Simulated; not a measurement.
# Metal on semiconductor: SiC/ZrN, part 4 of 5

Wanted: barrier heights, local density of states and T(E) for SiC/ZrN. The semiconductor is SiC zinc blende(111), undoped, with its far face capped by hydrogen, and the metal is ZrN rock salt(111), with SiC wurtzite(0001) between them (whole bilayers). After relaxation the nearest pair at the metal is N–Si at 1.75 Å, along the normal. The common net has a side of 3.097 Å, which strains the semiconductor by +0.0 %, the layer between by +0.2 % and the metal by -4.8 %, against typed lattice constants near PBE's. The first steps treat the bulk crystals alone.

PBE DFT, plane waves, PAW files (the session's first sound run).

So far. Step 4 (Relaxation): The largest force component on a free atom ends at 0.031 eV/Å. The work functions of the outer faces are 3.06 and 7.21 eV. Step 5 (The contact's transmission, atomic planes in the …): The semiconductor's channels close between -1.05 and +0.40 eV. In the worse lead the potential repeats within 82 meV, which the program flags as too much for a lead, so the metal lead, which has this step, is on the short side.

## 6. The contact's transmission, atomic planes in the barrier 16, gap between the electrodes 22.04 Å

Level of this step: PBE DFT, plane waves, PAW files; ballistic transmission by layer matching between semi-infinite leads.

System of this step: SiC/ZrN. The cell holds 44 atoms: 15 C, 15 Si, 7 N, 6 Zr and 1 H. Its edges and angles: a = 3.097 Å, b = 3.097 Å, c = 69.198 Å, α = 90.0°, β = 90.0°, γ = 120.0°. Regions: left electrode, 14 atoms (7 C and 7 Si); barrier, 16 atoms (8 C and 8 Si); right electrode, 13 atoms (7 N and 6 Zr). Vacuum lies along c.

A thicker layer between them.

File input.yaml:

```yaml
crystal:
  lattice:
    - [3.097, 0.0, 0.0]
    - [-1.5485, 2.6820806755, 0.0]
    - [0.0, 0.0, 69.1976882486]
  atoms:
    - { symbol: C, position: [0.66666667, 0.33333333, 0.1170559336] }
    - { symbol: Si, position: [0.0, 0.0, 0.1261907667] }
    - { symbol: C, position: [0.0, 0.0, 0.1535986635] }
    - { symbol: Si, position: [0.33333333, 0.66666667, 0.1627334966] }
    - { symbol: C, position: [0.33333333, 0.66666667, 0.1901413934] }
    - { symbol: Si, position: [0.66666667, 0.33333333, 0.1992762265] }
    - { symbol: C, position: [0.66666667, 0.33333333, 0.2266841233] }
    - { symbol: Si, position: [0.0, 0.0, 0.2358189564] }
    - { symbol: C, position: [0.0, 0.0, 0.2632268532] }
    - { symbol: Si, position: [0.33333333, 0.66666667, 0.2723616863] }
    - { symbol: C, position: [0.33333333, 0.66666667, 0.299769583] }
    - { symbol: Si, position: [0.66666667, 0.33333333, 0.3089044162] }
    - { symbol: C, position: [0.66666667, 0.33333333, 0.3363065517] }
    - { symbol: Si, position: [0.0, 0.0, 0.3454370576] }
    - { symbol: C, position: [0.0, 0.0, 0.3728368353] }
    - { symbol: Si, position: [0.33333333, 0.66666667, 0.3820385126] }
    - { symbol: C, position: [0.33333333, 0.66666667, 0.4095109089] }
    - { symbol: Si, position: [0.0, 0.0, 0.4186963091] }
    - { symbol: C, position: [0.0, 0.0, 0.4461633566] }
    - { symbol: Si, position: [0.33333333, 0.66666667, 0.4553711402] }
    - { symbol: C, position: [0.33333333, 0.66666667, 0.4828638347] }
    - { symbol: Si, position: [0.0, 0.0, 0.4920492348] }
    - { symbol: C, position: [0.0, 0.0, 0.5195162823] }
    - { symbol: Si, position: [0.33333333, 0.66666667, 0.5287240659] }
    - { symbol: C, position: [0.33333333, 0.66666667, 0.5562167604] }
    - { symbol: Si, position: [0.0, 0.0, 0.5654021605] }
    - { symbol: C, position: [0.0, 0.0, 0.5928692081] }
    - { symbol: Si, position: [0.33333333, 0.66666667, 0.6020769916] }
    - { symbol: C, position: [0.33333333, 0.66666667, 0.6295696861] }
    - { symbol: Si, position: [0.0, 0.0, 0.6386523772] }
    - { symbol: "N", position: [0.0, 0.0, 0.663921598] }
    - { symbol: Zr, position: [0.33333333, 0.66666667, 0.6814594124] }
    - { symbol: "N", position: [0.66666667, 0.33333333, 0.6996011495] }
    - { symbol: Zr, position: [0.0, 0.0, 0.7195250897] }
    - { symbol: "N", position: [0.33333333, 0.66666667, 0.7394490299] }
    - { symbol: Zr, position: [0.66666667, 0.33333333, 0.75937297] }
    - { symbol: "N", position: [0.0, 0.0, 0.7792969102] }
    - { symbol: Zr, position: [0.33333333, 0.66666667, 0.7992208504] }
    - { symbol: "N", position: [0.66666667, 0.33333333, 0.8191447905] }
    - { symbol: Zr, position: [0.0, 0.0, 0.8390687307] }
    - { symbol: "N", position: [0.33333333, 0.66666667, 0.8589926709] }
    - { symbol: Zr, position: [0.66666667, 0.33333333, 0.8789166111] }
    - { symbol: "N", position: [0.0, 0.0, 0.8988405512] }
    - { symbol: H, position: [0.66666667, 0.33333333, 0.1011594488] }
kpoints:
  mp_grid: { grid: [12, 12, 1] }
scf:
  occupations: { method: fermi_dirac, width: 0.1 }
  max_iter: 150
hamiltonian:
  xc: pbe
efield:
  axis: 3
  dipole_correction: true
output:
  transmission:
    kmesh: [18, 18]
    e_range: [-2.5, 2.5]
    de: 0.05
    leads: [[5, 7], [36, 38]]
  dos: { projected: true, e_range: [-6, 5], de: 0.05 }
  write_potential: true
  write_density: true
  volumetric_format: npy
```

Launch:

```sh
dft run input.yaml --threads 4 --pin off --max-ram 16384MiB --backend cpu --events-out ev --progress --plain --runs-dir out
```

Numbers of over 12 decimals in the logs are rounded to 6 here.

Output:

```text
[...]
Crystal: 44 atoms, lattice volume = 574.784 Å³
Basis set: ecut = 420 eV, 11163 PW (Γ)
Bands: 158, of which v1, the nominal top of the filled ones, is band 114 counted from 1 (113 counted from 0)
Symmetry: 6 space group operations
[...]
k-points: 19 of 144 (time reversal used)
[...]
SCF iter   1: F=—  HF=-41133.342851 eV  |F-HF|=—  |Δ(HF+E_count)|=         —  Δρ=1.47e-2  dr2=3.30e2  ethr=1.77e-3  p=-0.151 e·Å  D=-4.75e-2 V/Å  ΔV_dip=3.28 eV  dr2_dipole=5.34e2  V_vac-E_F(+/−)=7.58/4.29 eV  ⟨swp⟩=7.5  Hψ=15034  notcnv=0  defer=345
[...]
SCF iter  18: F=-41132.351620 eV  HF=-41132.351620 eV  |F-HF|=9.86e-9  |Δ(HF+E_count)|=   1.25e-7  Δρ=3.17e-6  dr2=8.76e-8  ethr=4.39e-11  p=-0.238 e·Å  D=-7.48e-2 V/Å  ΔV_dip=5.17 eV  dr2_dipole=1.26e-9  V_vac-E_F(+/−)=8.11/2.94 eV  ⟨swp⟩=22.8  Hψ=17420  notcnv=0
[...]
SCF 1 converged in 18 iterations: F = -41132.351620 eV  dr2 = 8.76e-8
[...]
transmission: 253 of 2516 steps passed
transmission: 505 of 2516 steps passed
[...]
transmission: 2516 of 2516 steps passed
[...]
SCF converged after 18 iterations
Free energy (F): -41132.351620 eV
[...]
Internal energy: -41132.180720 eV  (E = F + TS)
E sigma→0 (E₀):  -41132.266170 eV
Entropy (-TS):   -0.170900 eV (-3.884 meV/atom)
Fermi energy:    9.115549 eV
Dipole field:    D = -0.074753 V/Å  (p = -0.237451 e·Å, saw-weighted, corrected)
Work function:   Φ+ = 8.1087 eV (in doubt: plateau slope 1.2e-2 eV/Å)   Φ− = 2.9366 eV
[...]
--- Band table (eV; the first three rows and the last of 19) ---
  k-point 0: bands = [... 110 lower, 8.4905, 8.8781, 8.8781, 9.2370, 9.3973, 9.3973, 9.8990, 9.8990, ... 40 higher]
  k-point 1: bands = [... 110 lower, 8.3992, 8.8553, 8.8746, 9.1208, 9.4839, 9.5275, 9.6973, 10.0826, ... 40 higher]
  k-point 2: bands = [... 110 lower, 8.0375, 8.4329, 8.8771, 8.9311, 9.4539, 9.7613, 10.0002, 10.1616, ... 40 higher]
  k-point 18: bands = [... 110 lower, 8.2262, 8.5073, 10.1240, 10.2134, 10.2578, 10.5677, 10.7167, 10.7249, ... 40 higher]
--- Transmission ---
  basis      : 73 plane waves across, 68 finite elements along
  points     : 37, standing for a mesh of 18 x 18
[...]
channels       : 0.000000e0 a spin
[...]
slowest decay  : 0.0790 /Å at (0.5000, 0.0000)
[...]
channels       : 1.129630e0 a spin
[...]
slowest decay  : 0.0936 /Å at (0.2778, 0.2778)
  junction   : crystal 0 to crystal 1, 19.48 to 52.72 Å
    transmission   : 0.000000e0 a spin
[...]
```

Run time: 3.4 min. Hardware: 4 threads of Arm Neoverse V2, shared host; peak memory 3.3 GiB.

Numbers from this step:

```yaml
free_energy: -41132.3516 eV
fermi_energy: 9.116 eV
potential_step_in_the_lower_lead: 16.8 meV
```

One spin. Table of transmission, zone mean by energy, zero at the Fermi level:

```csv
energy (eV),"transmission, zone mean"
-2.400,0.0340
-2.300,0.0497
-2.200,0.0155
-2.150,0.0292
-2.000,0.00938
-1.800,0.00233
-1.600,0
-1.550,0.0140
-1.400,0
-1.200,0
-1.000,0
-0.800,0
-0.600,0
-0.400,0
-0.200,0
0.000,0
0.200,5.9e-8
0.400,2.8e-7
0.600,4.3e-7
0.800,6.6e-7
1.000,9.5e-7
1.200,1.9e-6
1.400,3.0e-6
1.600,6.7e-6
1.800,1.2e-4
2.000,0.00229
2.100,0.0250
2.200,0.0106
2.400,0.0564
```

One spin. Open channels, zone mean against energy, zero at the Fermi level:

```csv
energy (eV),lower lead,upper lead
-2.400,1.17,0.231
-2.200,0.898,0.287
-2.000,0.620,0.417
-1.800,0.435,0.417
-1.600,0.324,0.491
-1.400,0.139,0.620
-1.200,0,0.698
-1.000,0,0.772
-0.800,0,0.920
-0.600,0,0.994
-0.400,0,1.01
-0.200,0,1.05
0.000,0,1.13
0.200,0.00926,1.30
0.400,0.0648,1.48
0.600,0.120,1.52
0.800,0.139,1.61
1.000,0.176,1.65
1.200,0.306,1.5
1.400,0.306,1.63
1.600,0.361,1.69
1.800,0.472,1.69
2.000,0.528,1.75
2.200,0.602,1.96
2.400,0.639,1.89
```

Projected DOS an atom over height of the atomic layer and energy from the Fermi level. Layers: H C Si C Si C Si C Si C Si C Si C Si C Si C Si C Si C Si C Si C Si C Si C Si N Zr N Zr N Zr N Zr N Zr N Zr N; projections on atoms miss part of the total, and the computed bands can run out at the top of the range; a column is the mean of 3 neighbouring layers, the last of those left over.

Ten even steps from '0' (0.00 states/eV) to '9' (1.76 states/eV), each cell a mean:
```
111111111133532
111111212134643
112111111133533
111111111123424
000011111022423
000000100022322
000000000011311
000000000011211
000000000001211
000000000001211
000000000001119
000000000001105
000000000100104
011101011330003
121212122320006
132323243320000
132323232321010
132323232322231
132323222224461
122222121238781
121222121127560
211211111124330
```
Columns: height of the atomic layer (Å) from 7.94 to 61.5 (not evenly spaced); rows upwards: energy from the Fermi level (eV) from -6 to 5.

The semiconductor's channels close between -1.30 and +0.10 eV. In the worse lead the potential repeats within 82 meV, which the program flags as too much for a lead, so the metal lead, which has this step, is on the short side. At one or more of this run's solves the program warned of density in the dipole ramp over its bound, where dipole, forces and levels can be off.

## 7. The first cell with another functional

This step: PBEsol DFT, plane waves, PAW files; ballistic transmission by layer matching between semi-infinite leads.

System of this step: SiC/ZrN. The cell holds 36 atoms: 11 C, 11 Si, 7 N, 6 Zr and 1 H. Cell: a = 3.097 Å, b = 3.097 Å, c = 59.046 Å, α = 90.0°, β = 90.0°, γ = 120.0°. Regions: left electrode, 14 atoms (7 C and 7 Si); barrier, 8 atoms (4 C and 4 Si); right electrode, 13 atoms (7 N and 6 Zr). Vacuum lies along c.

The first cell is run again with another functional of like gap, which tests the alignment more than the gap.

File input.yaml:

```yaml
crystal:
  lattice:
    - [3.097, 0.0, 0.0]
    - [-1.5485, 2.6820806755, 0.0]
    - [0.0, 0.0, 59.0459824731]
  atoms:
    - { symbol: C, position: [0.66666667, 0.33333333, 0.1371812215] }
    - { symbol: Si, position: [0.0, 0.0, 0.1478865957] }
    - { symbol: C, position: [0.0, 0.0, 0.1800066996] }
    - { symbol: Si, position: [0.33333333, 0.66666667, 0.1907120738] }
    - { symbol: C, position: [0.33333333, 0.66666667, 0.2228321777] }
    - { symbol: Si, position: [0.66666667, 0.33333333, 0.2335375519] }
    - { symbol: C, position: [0.66666667, 0.33333333, 0.2656576559] }
    - { symbol: Si, position: [0.0, 0.0, 0.27636303] }
    - { symbol: C, position: [0.0, 0.0, 0.308483134] }
    - { symbol: Si, position: [0.33333333, 0.66666667, 0.3191885082] }
    - { symbol: C, position: [0.33333333, 0.66666667, 0.3513086121] }
    - { symbol: Si, position: [0.66666667, 0.33333333, 0.3620139863] }
    - { symbol: C, position: [0.66666667, 0.33333333, 0.3941273385] }
    - { symbol: Si, position: [0.0, 0.0, 0.4048276414] }
    - { symbol: C, position: [0.0, 0.0, 0.4369382305] }
    - { symbol: Si, position: [0.33333333, 0.66666667, 0.4477219412] }
    - { symbol: C, position: [0.33333333, 0.66666667, 0.4799176341] }
    - { symbol: Si, position: [0.0, 0.0, 0.4906822692] }
    - { symbol: C, position: [0.0, 0.0, 0.5228716936] }
    - { symbol: Si, position: [0.33333333, 0.66666667, 0.5336625605] }
    - { symbol: C, position: [0.33333333, 0.66666667, 0.5658820414] }
    - { symbol: Si, position: [0.0, 0.0, 0.5765263087] }
    - { symbol: "N", position: [0.0, 0.0, 0.6061400367] }
    - { symbol: Zr, position: [0.33333333, 0.66666667, 0.6266931067] }
    - { symbol: "N", position: [0.66666667, 0.33333333, 0.6479539312] }
    - { symbol: Zr, position: [0.0, 0.0, 0.6713033708] }
    - { symbol: "N", position: [0.33333333, 0.66666667, 0.6946528104] }
    - { symbol: Zr, position: [0.66666667, 0.33333333, 0.71800225] }
    - { symbol: "N", position: [0.0, 0.0, 0.7413516896] }
    - { symbol: Zr, position: [0.33333333, 0.66666667, 0.7647011292] }
    - { symbol: "N", position: [0.66666667, 0.33333333, 0.7880505688] }
    - { symbol: Zr, position: [0.0, 0.0, 0.8114000083] }
    - { symbol: "N", position: [0.33333333, 0.66666667, 0.8347494479] }
    - { symbol: Zr, position: [0.66666667, 0.33333333, 0.8580988875] }
    - { symbol: "N", position: [0.0, 0.0, 0.8814483271] }
    - { symbol: H, position: [0.66666667, 0.33333333, 0.1185516729] }
kpoints:
  mp_grid: { grid: [12, 12, 1] }
scf:
  occupations: { method: fermi_dirac, width: 0.1 }
  max_iter: 150
hamiltonian:
  xc: pbesol
efield:
  axis: 3
  dipole_correction: true
output:
  transmission:
    kmesh: [18, 18]
    e_range: [-2.5, 2.5]
    de: 0.05
    leads: [[5, 7], [28, 30]]
  dos: { projected: true, e_range: [-6, 5], de: 0.05 }
  write_potential: true
  write_density: true
  volumetric_format: npy
```

Output:

```text
[...]
Crystal: 36 atoms, lattice volume = 490.460 Å³
Basis set: ecut = 420 eV, 9533 PW (Γ)
Bands: 134, of which v1, the nominal top of the filled ones, is band 98 counted from 1 (97 counted from 0)
Symmetry: 6 space group operations
[...]
k-points: 19 of 144 (time reversal used)
[...]
SCF iter   1: F=—  HF=-37013.786197 eV  |F-HF|=—  |Δ(HF+E_count)|=         —  Δρ=1.47e-2  dr2=1.24e2  ethr=1.77e-3  p=-0.169 e·Å  D=-6.25e-2 V/Å  ΔV_dip=3.69 eV  dr2_dipole=1.61e2  V_vac-E_F(+/−)=7.87/4.17 eV  ⟨swp⟩=7.6  Hψ=12787  notcnv=0  defer=229
[...]
SCF iter  18: F=-37013.116575 eV  HF=-37013.116575 eV  |F-HF|=1.43e-8  |Δ(HF+E_count)|=   1.69e-8  Δρ=2.36e-6  dr2=4.26e-8  ethr=5.10e-11  p=-0.225 e·Å  D=-8.31e-2 V/Å  ΔV_dip=4.91 eV  dr2_dipole=2.96e-9  V_vac-E_F(+/−)=8.15/3.24 eV  ⟨swp⟩=17.8  Hψ=13592  notcnv=0
[...]
SCF 1 converged in 18 iterations: F = -37013.116575 eV  dr2 = 4.26e-8
[...]
transmission: 183 of 1813 steps passed
transmission: 364 of 1813 steps passed
[...]
transmission: 1813 of 1813 steps passed
[...]
SCF converged after 18 iterations
Free energy (F): -37013.116575 eV
[...]
Internal energy: -37012.947110 eV  (E = F + TS)
E sigma→0 (E₀):  -37013.031842 eV
Entropy (-TS):   -0.169464 eV (-4.707 meV/atom)
Fermi energy:    8.654832 eV
Dipole field:    D = -0.083133 V/Å  (p = -0.225329 e·Å, saw-weighted, corrected)
Work function:   Φ+ = 8.1510 eV   Φ− = 3.2423 eV
[...]
--- Band table (eV; the first three rows and the last of 19) ---
  k-point 0: bands = [... 94 lower, 8.0264, 8.4211, 8.4211, 8.7743, 8.9363, 8.9363, 9.4389, 9.4389, ... 32 higher]
  k-point 1: bands = [... 94 lower, 7.9325, 8.3941, 8.4170, 8.6613, 9.0226, 9.0662, 9.2389, 9.6253, ... 32 higher]
  k-point 2: bands = [... 94 lower, 7.5985, 7.9619, 8.4191, 8.4669, 8.9950, 9.2976, 9.5410, 9.7091, ... 32 higher]
  k-point 18: bands = [... 94 lower, 7.7657, 8.0258, 9.6721, 9.7607, 9.8042, 10.1163, 10.2726, 10.6938, ... 32 higher]
--- Transmission ---
  basis      : 73 plane waves across, 49 finite elements along
  points     : 37, standing for a mesh of 18 x 18
[...]
channels       : 0.000000e0 a spin
[...]
slowest decay  : 0.1460 /Å at (0.5000, 0.0000)
[...]
channels       : 1.129630e0 a spin
[...]
slowest decay  : 0.0937 /Å at (0.2778, 0.2778)
  junction   : crystal 0 to crystal 1, 19.48 to 42.57 Å
    transmission   : 0.000000e0 a spin
[...]
```

Elapsed: 2.5 min, on 4 threads; peak memory 2.5 GiB; 9.7 min of CPU time.

This step gave:

```
free energy                      : -37013.1166 eV
Fermi energy                     : 8.655 eV
potential step in the lower lead : 3.2 meV
potential step in the upper lead : 82.4 meV
```

One spin. Transmission, zone mean against energy, zero at the Fermi level:

energy (eV), transmission, zone mean and a bar:
```
    -2.50      0.108 ##########################
    -2.35      0.121 #############################
    -2.25      0.126 ##############################
    -2.10      0.099 ########################
    -1.95      0.076 ##################
    -1.80      0.045 ###########
    -1.70      0.027 ######
    -1.55      0.009 ##
    -1.50      0.034 ########
    -1.40      0.011 ###
    -1.30      0.010 ##
    -1.15      0.001 
    -1.00      0.003 #
    -0.90      0.000 
    -0.75      0.000 
    -0.60      0.000 
    -0.45      0.000 
    -0.35      0.000 
    -0.20      0.000 
    -0.05      0.000 
     0.00      0.000 
     0.05      0.000 
     0.20      0.000 
     0.35      0.000 
     0.45      0.000 
     0.60      0.000 
     0.75      0.000 
     0.90      0.001 
     1.00      0.001 
     1.15      0.001 
     1.30      0.002 
     1.40      0.002 
     1.55      0.003 #
     1.70      0.003 #
     1.80      0.003 #
     1.95      0.004 #
     2.10      0.011 ###
     2.25      0.012 ###
     2.35      0.022 #####
     2.50      0.047 ###########
```

One spin. Open channels, zone mean against energy, zero at the Fermi level:

```csv
energy (eV),lower lead,upper lead
-2.400,1.45,0.231
-2.200,1.35,0.287
-2.000,1.10,0.417
-1.800,0.769,0.417
-1.600,0.583,0.528
-1.400,0.435,0.620
-1.200,0.287,0.698
-1.000,0.0648,0.772
-0.800,0,0.920
-0.600,0,0.994
-0.400,0,1.01
-0.200,0,1.05
0.000,0,1.13
0.200,0,1.30
0.400,0.00926,1.48
0.600,0.0648,1.52
0.800,0.120,1.61
1.000,0.139,1.67
1.200,0.176,1.54
1.400,0.231,1.63
1.600,0.306,1.69
1.800,0.343,1.65
2.000,0.472,1.78
2.200,0.528,1.96
2.400,0.602,1.92
```

Projected DOS an atom over height of the atomic layer and energy from the Fermi level. Layers: H C Si C Si C Si C Si C Si C Si C Si C Si C Si C Si C Si N Zr N Zr N Zr N Zr N Zr N Zr N; projections on atoms miss part of the total, and the computed bands can run out at the top of the range; a column is the mean of 3 neighbouring layers, the last of those left over.

Ten even steps from '_' (0.00 states/eV) to '@' (1.65 states/eV), each cell a mean:
```
....::..::..::..++--**::
............::..**==##::
....::::::......++--++::
..______........++::++--
________......__==--==--
________________==::--..
________________--::--..
________________::..--__
________________::..--..
________________....::..
________________....::##
________________..__..==
__..__..__..__........--
..::..::..::::++..____::
..--::--::--::--..____==
::--::--::==----..______
::--::--::--::--......__
::------::--::--..--::::
..--::--::::::----++==++
..::::::::::..::**@@##==
::::::::..::..::****++--
::::..::..::..::--==--..
```
Columns: height of the atomic layer (Å) from 7.94 to 50.7 (not evenly spaced); rows upwards: energy from the Fermi level (eV) from -6 to 5.

The semiconductor's channels close between -0.95 and +0.35 eV. In the worse lead the potential repeats within 82 meV, which the program flags as too much for a lead, so the metal lead, which has this step, is on the short side. At one or more of this run's solves the program warned of density in the dipole ramp over its bound, where dipole, forces and levels can be off.

[end of part 4 of 5]

[Logs are printed without paths, hosts, clocks, repeated set-up lines and the standing remarks that a program may print on its own settings, such as how far it seeks lower states.]

[Hosts, paths, dates, database ids (printed as entryN), source tags and the programs' standing remarks are cut or masked in the printed files.]
